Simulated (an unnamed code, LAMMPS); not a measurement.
# An extra electron or hole in glassy 58SiO2-12Al2O3-15BaO-15Li2O (mol %) (102 atoms), part 2 of 4

Aim: add and remove one electron in glassy 58SiO2-12Al2O3-15BaO-15Li2O (mol %) (102 atoms), with atoms held and relaxed, and read trapping energy and localisation.

unnamed code; Kohn-Sham DFT, PBE, PAW (set soft_2), plane waves.

The cell: 19 Si, 8 Al, 5 Ba, 10 Li and 60 O. The quench rate of 10 K/ps far exceeds what a furnace or splat quench reaches. The starting topology of bonds comes from the classical model. Sampling is at Γ alone, for a cell whose shortest periodic width is 11 Å. Spin–orbit coupling is left out.

So far. Step 2 (Single point at the start): The r.m.s. force at the start is 0.84 eV/Å. Step 3 (Relaxation): The relaxation converged after 20 steps, 4.83 eV below its start, with a largest force component of 0.020 eV/Å.

### 4. Single point at the relaxed geometry

One more single point at the end of the walk gives the fuller output and checks the residual forces.

Contents of input.yaml:

```yaml
crystal:
  lattice:
    - [11.13835, 0.0, 0.0]
    - [0.0, 11.13835, 0.0]
    - [0.0, 0.0, 11.13835]
  atoms:
    - { symbol: Si, position: [0.32154, 0.86511, 0.83745] }
    - { symbol: Si, position: [0.48485, 0.07086, 0.88517] }
    - { symbol: Si, position: [0.87728, 0.55502, 0.27369] }
    - { symbol: Si, position: [0.64427, 0.39681, 0.50982] }
    - { symbol: Si, position: [0.88879, 0.22923, 0.97491] }
    - { symbol: Si, position: [0.05855, 0.8978, 0.72198] }
    [... 90 atom lines left out ...]
    - { symbol: O, position: [0.23644, 0.31295, 0.97107] }
    - { symbol: O, position: [0.82476, 0.66945, 0.78849] }
    - { symbol: O, position: [0.22371, 0.78973, 0.40192] }
    - { symbol: O, position: [0.54682, 0.35349, 0.61342] }
    - { symbol: O, position: [0.40849, 0.64622, 0.58159] }
    - { symbol: O, position: [0.41601, 0.56015, 0.03716] }
kpoints:
  mp_grid: { grid: [1, 1, 1] }
hamiltonian:
  xc: pbe
scf:
  occupations: { method: gaussian, width: 0.05 }
output:
  forces: true
  stress: true
  populations: true
  dos:
    method: { smearing: { sigma: 0.08 } }
    de: 0.1
    projected: { site_lists: { Al: [Al], Ba: [Ba], Li: [Li], O: [O], Si: [Si] } }
  eigenvalues: true
  write_density: true
  write_potential: true
  volumetric_format: npy
  elf: true
```

Run with:

```console
$ dft run input.yaml --threads 4 --pin off --max-ram 8192MiB --backend cpu --events-out ev --progress --plain --runs-dir out
```

Numbers of over 12 decimals in the logs are rounded to 6 here.

What it wrote:

```text
[...]
Crystal: 102 atoms, lattice volume = 1381.855 Å³
Basis set: ecut = 420 eV, 27081 PW (Γ), exchange–correlation on 150×150×150 points (8 copies of the dense FFT grid, shifted against one another)
Bands: 372, of which v1, the nominal top of the filled ones, is band 270 counted from 1 (269 counted from 0)
Symmetry: 1 space group operations
[...]
k-points: 1
[...]
SCF iter   1: F=—  HF=-82350.942154 eV  |F-HF|=—  |Δ(HF+E_count)|=         —  Δρ=1.75e-3  dr2=4.69e-2  ethr=1.77e-3  ⟨swp⟩=6.0  Hψ=1752  notcnv=0  defer=88
[...]
SCF iter   9: F=-82350.953822 eV  HF=-82350.953822 eV  |F-HF|=1.60e-8  |Δ(HF+E_count)|=   1.41e-7  Δρ=1.36e-6  dr2=2.92e-8  ethr=1.85e-11  ⟨swp⟩=24.0  Hψ=3644  notcnv=0
SCF 1 converged in 9 iterations: F = -82350.953822 eV  dr2 = 2.92e-8
[...]
SCF converged after 9 iterations
Free energy (F): -82350.953822 eV
[...]
Internal energy: -82350.953822 eV  (E = F + TS)
E sigma→0 (E₀):  -82350.953822 eV
Fermi energy:    5.832879 eV
[...]
--- Forces (eV/Å), atoms counted from 1 ---
  atom   1  Si     0.00012508    -0.00916607     0.00113591
  atom   2  Si     0.00637102     0.00566228     0.00974208
  atom   3  Si     0.00130478    -0.00172359     0.00737927
  atom   4  Si     0.00517306    -0.00595115    -0.00779552
  atom   5  Si    -0.00265090     0.00548305     0.01234006
  atom   6  Si     0.00725073    -0.01627004    -0.01350018
  atom   7  Si     0.00195509     0.00065771    -0.00378770
  atom   8  Si    -0.00611574    -0.01426956    -0.01229823
  atom   9  Si     0.00604632     0.00310526     0.00227167
  atom  10  Si    -0.00127014     0.00294255    -0.00116351
  atom  11  Si     0.00002958     0.00207249     0.00667767
  atom  12  Si    -0.00133018     0.00720078     0.01498240
  atom  13  Si     0.00234556    -0.00271931     0.00470636
  atom  14  Si     0.00043473    -0.01598400    -0.00619063
[...]
atom 101  O     -0.00029199    -0.00137086    -0.00237011
  atom 102  O     -0.00339917     0.00230739     0.00740663
  max |Σ_I F_I| component: 1.22e-4 eV/Å
--- Stress (GPa, compression-positive) ---
        0.711792       0.654584       0.136494
        0.654588      -0.447771       0.570433
        0.136495       0.570428       0.810230
  P = ⅓ Tr σ = 0.3581 GPa (3.581 kbar)
--- Band table (eV) ---
[...]
--- Löwdin populations: 102 sites ---
  site symbol       q [e]
     0     Si      2.3437
     1     Si      2.3238
     2     Si      2.2769
[...]
101      O      6.9924
  spilling = 0.012383 (of n_electrons = 540.000000)
```

The job ended after 14 s (4 threads of Intel Xeon Platinum 8488C (Sapphire Rapids), shared host; peak memory 1.9 GiB).

Numbers from this run:

| Item | Value |
| --- | --- |
| free energy | -82350.9538 eV |
| free energy per atom | -807.3623 eV/atom |
| SCF cycles | 9 |
| pressure | 0.3581 GPa |
| r.m.s. force component | 0.00639 eV/Å |
| longest force | 0.02774 eV/Å |
| Fermi energy | 5.833 eV |
| gap (highest filled to lowest empty level) | 4.226 eV |
| spilling of the projection | 0.01238 |

Löwdin charges by element (they lack the spilled electrons, 0.066 e an atom on average):

```
element  coordination  atoms  mean charge (e)  spread  least    most
     Al           all      8             1.29  0.0441   1.19    1.34
     Ba           all      5             1.88  0.0105   1.87    1.90
     Li           all     10            0.802  0.0244  0.774   0.846
      O           all     60           -0.881  0.0753  -1.11  -0.760
     Si           all     19             1.67  0.0347   1.63    1.73
```

Density of states as counts of states in windows of 1 eV (from the Fermi level), total and the larger projections:

```
from (eV)  to (eV)  total   O p  Si p
      -10       -9   11.3   7.9   0.9
       -9       -8   18.2  13.4   2.0
       -8       -7   26.7  20.4   3.3
       -7       -6   42.6  33.6   4.4
       -6       -5   51.1  43.3   2.8
       -5       -4   71.3  65.0   1.6
       -4       -3   79.0  74.3   1.1
       -3       -2   44.9  42.8   0.4
       -2        1    0.0   0.0   0.0
        1        2    0.1   0.0   0.0
        2        3    1.9   0.0   0.0
        3        4   19.4   1.3   1.4
        4        5   33.0   2.2   3.6
```

The curve was stored every 0.10 eV, coarse against its broadening of 0.08 eV, so these counts are rough.

Between -26 and -10 eV lie 165 more states.

The stored curve holds about 510 of the 540 electrons; the rest, give or take the few that broadening carries across the Fermi level, lie in deeper levels below its range.

The levels nearest the highest filled one (over half full), pooled over k-points and spins:

```
level less the highest filled one (eV)  occupation
                                -0.288           2
                                -0.224           2
                                -0.174           2
                               -0.0994           2
                               -0.0738           2
                                     0           2
                                  4.23           0
                                  5.54           0
                                  5.60           0
                                  5.71           0
                                  5.77           0
                                  5.81           0
```

ELF in the ac plane at fractional y = 0.391, with atoms of Si and Al and Ba and O within 0.2 Å of it. It is the smooth field of the valence electrons, not physical close to the nuclei.

Ten even steps from '0' (0.00) to '9' (0.87), each cell a mean:
```
9830048886103799851001122101489
9730035664028987996101100001689
7411111220049820598200100001578
3100000000027953798200000000244
0000000135523799984100000000000
0000001489984234320000000000000
0000002798687300122100012100000
3310001698787315888400367520013
8863000367875248999612699951146
8997200012232258889725886883379
6798300024677425788516975884389
8997300268879721343123788862278
5663000279748840011111233222224
0100000148999730012333100157641
0000000002575310001232100589985
1000011000012110001221001589996
1000011100267764000000000256764
0000000002898897100000000001110
0122200004896696114652001121000
0367752002799883169985112455300
0368863000367641389986212455300
0257641000001100489985122221000
1112211221000000157652245310001
7510026764100122101111355410146
```
Columns run along a (11.1 Å), rows up along c (11.1 Å). Atoms in or near the plane, at fractional coordinates: Si at (0.64, 0.51), Al at (0.30, 0.33), Ba at (0.48, 0.88), O at (0.36, 0.48), O at (0.78, 0.58), O at (0.41, 0.22), O at (0.32, 0.71).

Electrostatic potential energy in the ac plane at fractional y = 0.391, with atoms of Si and Al and Ba and O within 0.2 Å of it. With pseudopotentials it is smooth inside the atoms' cores, unlike the true potential.

Ten even steps from '0' (-36 eV) to '9' (10 eV), each cell a mean:
```
7656657899998655678998888999997
7765568999986310147899999999997
9988889999984100026899999999999
9999999999985200037899999999999
9999999999997532468999999999999
9999999996478877889999999999999
9999999960028999999999999999999
9999999972037889889999999999999
9999999998765677326999976899999
2379999999753477214667510177786
0059999999865688764102400164352
3489999998213799861000466762146
9999999996001799974001689876578
8899999887335999987657899998888
8889998655568999999999999996688
8889997567658999999999999997799
9999998556567899999999999999999
9999998766652269888999999999999
9999999988830038889999999999999
9999999999973378887789989999999
9999999999999999973268767899999
9998899999999999985465213799999
9876678999999999999874002689999
8756657999999888899986435789999
```
Columns run along a (11.1 Å; values clipped at the 3rd and 97th percentile), rows up along c (11.1 Å). Atoms in or near the plane, at fractional coordinates: Si at (0.64, 0.51), Al at (0.30, 0.33), Ba at (0.48, 0.88), O at (0.36, 0.48), O at (0.78, 0.58), O at (0.41, 0.22), O at (0.32, 0.71).

The highest filled and lowest empty levels differ by 4.23 eV (at Γ alone); a semilocal functional tends to put such gaps too low. In a disordered cell it changes from sample to sample, and tail or defect levels can set it. Mean Löwdin charges: Al +1.29, Ba +1.88, Li +0.80, O -0.88, Si +1.67 e (they miss 1.2 % of the electrons, so they add up to more than the cell's charge).

### 5. An extra electron, atoms held

The electron count changes by one with the atoms held: a vertical process, on a uniform background, with spin and a narrow Fermi–Dirac smearing. Its energy against the neutral cell hangs on the program's zero of potential.

Contents of input.yaml:

```yaml
crystal:
  lattice:
    - [11.13835, 0.0, 0.0]
    - [0.0, 11.13835, 0.0]
    - [0.0, 0.0, 11.13835]
  atoms:
    [... the 102 atom lines of step 4 ...]
total_charge: -1
kpoints:
  mp_grid: { grid: [1, 1, 1] }
hamiltonian:
  xc: pbe
scf:
  occupations: { method: fermi_dirac, width: 0.01 }
  lower_state_search: "off"
output:
  forces: true
  stress: true
  populations: true
  dos:
    method: { smearing: { sigma: 0.08 } }
    de: 0.1
    projected: { site_lists: { Al: [Al], Ba: [Ba], Li: [Li], O: [O], Si: [Si] } }
  eigenvalues: true
  write_density: true
  write_potential: true
  volumetric_format: npy
magnetization:
  spin_polarized: true
  initial_magnetization: 1
```

What it wrote:

```text
[...]
Crystal: 102 atoms, lattice volume = 1381.855 Å³
Basis set: ecut = 420 eV, 27081 PW (Γ), exchange–correlation on 150×150×150 points (8 copies of the dense FFT grid, shifted against one another)
Bands: 373, of which v1, the nominal top of the filled ones, is band 271 counted from 1 (270 counted from 0)
Symmetry: 1 space group operations
[...]
k-points: 1
[...]
Starting moments: Σ|m| = 1 μB on 102 of 102 sites
[...]
SCF iter   1: F=—  HF=-82397.527557 eV  |F-HF|=—  |Δ(HF+E_count)|=         —  Δρ=4.59e-2 (↑4.56e-2 ↓4.59e-2)  dr2=1.74e2  dr2_m=8.28e-2  M=1.000 μB ∫|m|=1.041 μB  β_m=1.00  ethr=3.10e-3  ⟨swp⟩=8.0  Hψ=3928  notcnv=0  defer=174
[...]
spin=Collinear: Resta preconditioning applied to the charge; magnetization (m = ρ↑ − ρ↓) channel mixes plain (no charge-response kernel on spin).
SCF iter   2: F=—  HF=-82363.144786 eV  |F-HF|=—  |Δ(HF+E_count)|=         —  Δρ=2.42e-2 (↑2.42e-2 ↓2.41e-2)  dr2=6.83e1  dr2_m=9.00e-3  M=1.000 μB ∫|m|=1.048 μB  β_m=0.30  ethr=3.10e-3  ⟨swp⟩=3.0  Hψ=1385  notcnv=0  defer=195
[...]
SCF iter   7: F=—  HF=-82343.003591 eV  |F-HF|=—  |Δ(HF+E_count)|=   4.31e-2  Δρ=1.03e-3 (↑1.03e-3 ↓8.48e-4)  dr2=3.00e-2  dr2_m=5.11e-3  M=0.722 μB ∫|m|=0.762 μB  β_m=0.30  ethr=4.40e-5  ⟨swp⟩=7.5  Hψ=1348  notcnv=0  defer=193
[...]
spin-set hold released at iteration 7 (site moments contracting): the magnetisation degrees of freedom join the quasi-Newton model from the next iteration; the mixer history was flushed
SCF iter   8: F=—  HF=-82343.019761 eV  |F-HF|=—  |Δ(HF+E_count)|=   1.62e-2  Δρ=7.48e-4 (↑7.48e-4 ↓6.24e-4)  dr2=1.83e-2  dr2_m=2.75e-3  M=0.736 μB ∫|m|=0.770 μB  β_m=0.65  ethr=5.55e-6  ⟨swp⟩=5.5  Hψ=1134  notcnv=0  defer=194
SCF iter   9: F=—  HF=-82343.047229 eV  |F-HF|=—  |Δ(HF+E_count)|=   2.75e-2  Δρ=2.20e-4 (↑2.06e-4 ↓2.20e-4)  dr2=3.06e-3  dr2_m=2.45e-5  M=0.729 μB ∫|m|=0.756 μB  β_m=0.62  ethr=3.38e-6  ⟨swp⟩=9.5  Hψ=1291  notcnv=0  defer=192
[...]
SCF iter  19: F=-82343.048098 eV  HF=-82343.048098 eV  |F-HF|=1.40e-8  |Δ(HF+E_count)|=   1.33e-7  Δρ=8.46e-7 (↑8.46e-7 ↓8.04e-7)  dr2=2.52e-8  dr2_m=1.33e-9  M=0.489 μB ∫|m|=0.506 μB  β_m=0.80  ethr=5.46e-12  ⟨swp⟩=6.5  Hψ=4523  notcnv=0
SCF iter  20: F=-82343.048098 eV  HF=-82343.048098 eV  |F-HF|=6.26e-10  |Δ(HF+E_count)|=   1.24e-8  Δρ=2.09e-7 (↑2.09e-7 ↓2.01e-7)  dr2=1.43e-9  dr2_m=2.23e-10  M=0.488 μB ∫|m|=0.505 μB  ethr=4.66e-12  ⟨swp⟩=5.0  Hψ=3816  notcnv=0
SCF 1 converged in 20 iterations: F = -82343.048098 eV  dr2 = 1.43e-9
[...]
SCF converged after 20 iterations
Magnetization: 0.4880 μB (270.7440 up, 270.2560 down)
Absolute magnetization: 0.5060 μB (∫|ρ↑−ρ↓|, with the PAW one-centre terms)
[...]
Per-site moments (μB) at R_I (Å): [(0.000691953, 0.659437), (0.00058516, 0.652685), (0.000591719, 0.669597), (0.000503873, 0.659764), (0.000627993, 0.668997), [...]
Free energy (F): -82343.048098 eV
[...]
Internal energy: -82343.036721 eV  (E = F + TS)
E sigma→0 (E₀):  -82343.042410 eV
Entropy (-TS):   -0.011377 eV (-0.112 meV/atom)
Fermi energy:    7.890238 eV
[...]
Σ components = -82343.048098   (vs F -82343.048098, Δ=0.00e0)
--- Forces (eV/Å), atoms counted from 1 ---
  atom   1  Si    -0.03435418    -0.02853292     0.05215392
  atom   2  Si    -0.00585682     0.00878247     0.01847476
  atom   3  Si     0.00608445     0.04018854    -0.06176863
  atom   4  Si     0.04627470     0.01348929    -0.01490966
[...]
atom 102  O     -0.01007141     0.00349415    -0.03549589
  max |Σ_I F_I| component: 7.38e-5 eV/Å
--- Stress (GPa, compression-positive) ---
        0.795796       0.629650       0.137192
        0.629654      -0.319991       0.543144
        0.137193       0.543139       0.882724
  P = ⅓ Tr σ = 0.4528 GPa (4.528 kbar)
--- Band table (eV) ---
[...]
--- Löwdin populations: 102 sites ---
  site symbol       q [e]    m [muB]
     0     Si      2.3503     0.0034
     1     Si      2.3314     0.0035
     2     Si      2.2843     0.0039
[...]
101      O      6.9966     0.0021
  spilling = 0.012450 (of n_electrons = 541.000000)
```

Wall time 45 s (4 threads); peak memory 3 GiB; 2.9 min of CPU time.

An extra electron, atoms held: the energy stands 7.91 eV above that of the reference, with a moment of 0.49 μB. An odd electron should give 1 μB; this run ended with the carrier shared between both spins.

The levels nearest the highest filled one (over half full), pooled over k-points and spins:

```
level less the highest filled one (eV)  occupation
                                 -4.28           1
                                 -4.21           1
                                 -4.21           1
                                     0       0.744
                                0.0213       0.256
                                  1.27           0
                                  1.32           0
                                  1.39           0
```

### 6. An extra electron, atoms relaxed

The atoms now respond to the charge; the energy gained comes from screening by the atoms, from trapping if the charge localises, and from any strain left in the reference.

input.yaml, the sections that differ from step 5:

```yaml
output:
  forces: true
relax:
  f_tol: 0.05
  max_steps: 90
# crystal, total_charge, kpoints, hamiltonian, scf, magnetization: as in step 5
```

What it wrote:

```text
[...]
Crystal: 102 atoms, lattice volume = 1381.855 Å³
Basis set: ecut = 420 eV, 27081 PW (Γ), exchange–correlation on 150×150×150 points (8 copies of the dense FFT grid, shifted against one another)
Bands: 373, of which v1, the nominal top of the filled ones, is band 271 counted from 1 (270 counted from 0)
Symmetry: 1 space group operations
[...]
k-points: 1
[...]
Starting moments: Σ|m| = 1 μB on 102 of 102 sites
[...]
SCF iter   1: F=—  HF=-82397.527557 eV  |F-HF|=—  |Δ(HF+E_count)|=         —  Δρ=4.59e-2 (↑4.56e-2 ↓4.59e-2)  dr2=1.74e2  dr2_m=8.28e-2  M=1.000 μB ∫|m|=1.041 μB  β_m=1.00  ethr=3.10e-3  ⟨swp⟩=8.0  Hψ=3928  notcnv=0  defer=174
[...]
SCF iter   2: F=—  HF=-82363.144783 eV  |F-HF|=—  |Δ(HF+E_count)|=         —  Δρ=2.42e-2 (↑2.42e-2 ↓2.41e-2)  dr2=6.83e1  dr2_m=9.00e-3  M=1.000 μB ∫|m|=1.048 μB  β_m=0.30  ethr=3.10e-3  ⟨swp⟩=3.0  Hψ=1385  notcnv=0  defer=195
[...]
SCF iter   7: F=—  HF=-82343.003582 eV  |F-HF|=—  |Δ(HF+E_count)|=   4.31e-2  Δρ=1.03e-3 (↑1.03e-3 ↓8.48e-4)  dr2=3.00e-2  dr2_m=5.11e-3  M=0.722 μB ∫|m|=0.762 μB  β_m=0.30  ethr=4.40e-5  ⟨swp⟩=7.5  Hψ=1348  notcnv=0  defer=193
[...]
SCF iter   9: F=—  HF=-82343.046118 eV  |F-HF|=—  |Δ(HF+E_count)|=   2.75e-2  Δρ=2.20e-4 (↑2.08e-4 ↓2.20e-4)  dr2=3.09e-3  dr2_m=2.50e-5  M=0.729 μB ∫|m|=0.756 μB  β_m=0.62  ethr=3.38e-6  ⟨swp⟩=9.0  Hψ=1377  notcnv=0  defer=192
[...]
SCF iter  15: F=-82343.048089 eV  HF=-82343.048087 eV  |F-HF|=2.28e-6  |Δ(HF+E_count)|=   1.97e-5  Δρ=7.01e-6 (↑7.01e-6 ↓6.93e-6)  dr2=1.25e-6  dr2_m=4.80e-7  M=0.538 μB ∫|m|=0.558 μB  β_m=0.96  ethr=1.15e-9  ⟨swp⟩=1.0  Hψ=1854  notcnv=0
SCF iter  16: F=-82343.048096 eV  HF=-82343.048096 eV  |F-HF|=9.48e-8  |Δ(HF+E_count)|=   9.41e-6  Δρ=5.54e-6 (↑5.20e-6 ↓5.54e-6)  dr2=9.35e-7  dr2_m=1.22e-7  M=0.511 μB ∫|m|=0.530 μB  ethr=2.31e-10  ⟨swp⟩=1.0  Hψ=2247  notcnv=0
SCF 1 converged in 16 iterations: F = -82343.048096 eV  dr2 = 9.35e-7
[...]
relax step   1: F+E_penalty+E_count = -82343.04809593 eV  Δ(F+E_penalty+E_count) = +0.000e0 eV  max|allowed force component| = 1.086e-1 eV/Å  Δτ_max = 0.0000 Å  (16 SCF iters, dr2 threshold 6.25e-5 eV, accepted)
[...]
relax step   2: F+E_penalty+E_count = -82343.04524105 eV  Δ(F+E_penalty+E_count) = +2.855e-3 eV  max|allowed force component| = 1.850e-1 eV/Å  Δτ_max = 0.0882 Å  (11 SCF iters, rejected (line search))
[...]
relax step   3: F+E_penalty+E_count = -82343.05758574 eV  Δ(F+E_penalty+E_count) = -9.490e-3 eV  max|allowed force component| = 5.844e-2 eV/Å  Δτ_max = 0.0425 Å  (11 SCF iters, accepted)
[...]
relax step   4: F+E_penalty+E_count = -82343.01866591 eV  Δ(F+E_penalty+E_count) = +3.892e-2 eV  max|allowed force component| = 2.780e-1 eV/Å  Δτ_max = 0.0694 Å  (11 SCF iters, rejected (line search))
[...]
relax step   5: F+E_penalty+E_count = -82343.06222001 eV  Δ(F+E_penalty+E_count) = -4.634e-3 eV  max|allowed force component| = 3.005e-2 eV/Å  Δτ_max = 0.0339 Å  (11 SCF iters, accepted)
NSCF: frozen V_eff on 1 k-points
the band table was solved once a step of the walk had ended and its energy, with any forces and stress, was formed, with the checks that follow a solve (3621 applications of the Hamiltonian). They found nothing against the state; the energy, forces and stress were not computed again (output.eigenvalues in the input reference)
SCF converged after 11 iterations
Magnetization: 0.8445 μB (270.9223 up, 270.0777 down)
Absolute magnetization: 0.8770 μB (∫|ρ↑−ρ↓|, with the PAW one-centre terms)
[...]
Per-site moments (μB) at R_I (Å): [(0.00112061, 0.659622), (0.000933501, 0.653126), (0.0010276, 0.670468), (0.000788008, 0.659988), (0.00107444, 0.668972), [...]
Free energy (F): -82343.062220 eV
[...]
Internal energy: -82343.056756 eV  (E = F + TS)
E sigma→0 (E₀):  -82343.059488 eV
Entropy (-TS):   -0.005464 eV (-0.054 meV/atom)
Fermi energy:    7.856638 eV
[...]
Σ components = -82343.062220   (vs F -82343.062220, Δ=0.00e0)
--- Forces (eV/Å), atoms counted from 1 ---
  atom   1  Si     0.00292069    -0.00122081    -0.01517242
  atom   2  Si     0.00606339    -0.00141381    -0.00835670
  atom   3  Si    -0.00778525     0.00097159     0.00121015
  atom   4  Si    -0.00875562    -0.00770471     0.00062635
[...]
atom 102  O     -0.00161725     0.01139285     0.00401389
  max |Σ_I F_I| component: 7.24e-5 eV/Å
--- Band table (eV) ---
[...]
--- Relaxed structure (5 steps of the walk, 3 accepted, 0 SCFs on fresh bases) ---
  F+E_penalty+E_count = -82343.06222001 eV   max|allowed force component| = 3.005e-2 eV/Å
  atoms:
    - { symbol: Si, position: [0.321362, 0.865514, 0.837729] }
    - { symbol: Si, position: [0.485035, 0.071488, 0.885062] }
    - { symbol: Si, position: [0.877602, 0.554872, 0.273625] }
    - { symbol: Si, position: [0.644220, 0.397388, 0.509935] }
[...]
- { symbol: O, position: [0.416209, 0.560188, 0.037302] }
```

The job ended after 1.8 min (4 threads; peak memory 3 GiB).

The relaxation converged after 5 steps, 0.0141 eV below its start, with a largest force component of 0.030 eV/Å.

An extra electron, atoms relaxed: the energy stands 7.89 eV above that of the reference, with a moment of 0.84 μB.

[end of part 2 of 4]

[Logs are printed without paths, hosts, clocks, repeated set-up lines and the standing remarks that a program may print on its own settings, such as how far it seeks lower states.]

[Hosts, paths, dates, database ids (printed as entryN), source tags and the programs' standing remarks are cut or masked in the printed files.]
